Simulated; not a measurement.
Records of electronic-structure calculations.

```json
{"subject": "Ti-Au-Au-Ti stack of (100) layers: electron–phonon coupling and resistivity", "lattice_ang": [[2.7569, -0.0, 0.0], [-0.0, 2.7569, 0.0], [0.0, 0.0, 36.04]], "atoms": [["Ti", 1.0, 0.0, 0.1506], ["Au", 0.5, 0.5, 0.2059], ["Au", 0.0, 0.0, 0.2691], ["Ti", 0.5, 0.5, 0.3244]], "method": "DFT PBEsol, scalar-relativistic, plane waves, PAW; PAW set soft_1", "program": "unnamed code", "settings_of_one_run": "cutoff 420 eV, 9×9×1 k-mesh, Methfessel-Paxton occupations, smearing width 0.2 eV, 16×16×1 scattering mesh, 3×3×1 q-mesh, PAW set soft 1", "cost": "9 runs, 44 min in all on 4 threads of Arm Neoverse V1, shared host (the runs of this entry)", "notes": "In doubt: the program doubts the meshes or the phonons of the coupling sums (in some of the runs), which bears on λ, Tc and transport values. Values taken over the cell’s volume include its vacuum. The program’s warnings: eigensolver not converged and symmetry narrowed by fft grid. No spin–orbit coupling, which matters for Au. The structure is a hand-built model. By the run’s own test, which takes the component that moves most, the resistivity at 300 K moves by 9 % between its two finest scattering meshes, so it is not converged. In the run quoted no mode is imaginary at the wavevectors of the 3×3×1 mesh; wavevectors off that mesh are interpolated. Only scattering by harmonic phonons counts; impurities, grain boundaries and thermal expansion are left out. The structure was built by hand as an ordered model, and its stability against other phases was not tested.", "results": {"run": "PBEsol, q 3×3×1, k 9×9×1, scattering 16×16×1", "coupling_constant_lambda": "0.416", "log_mean_phonon_energy_omega_log": "15.1 meV", "states_at_the_fermi_level": "3.58 states/eV/spin/cell", "sheet_resistance_at_300_k": "264 Ω per square", "change_between_its_two_finest_scattering_meshes": "λ 8 %, resistivity at 300 K 9 %", "time_of_that_run": "12 min"}}
```

[Logs are printed without paths, hosts, clocks, repeated set-up lines and the standing remarks that a program may print on its own settings, such as how far it seeks lower states.]

[Hosts, paths, dates, database ids (printed as entryN), source tags and the programs' standing remarks are cut or masked in the printed files.]
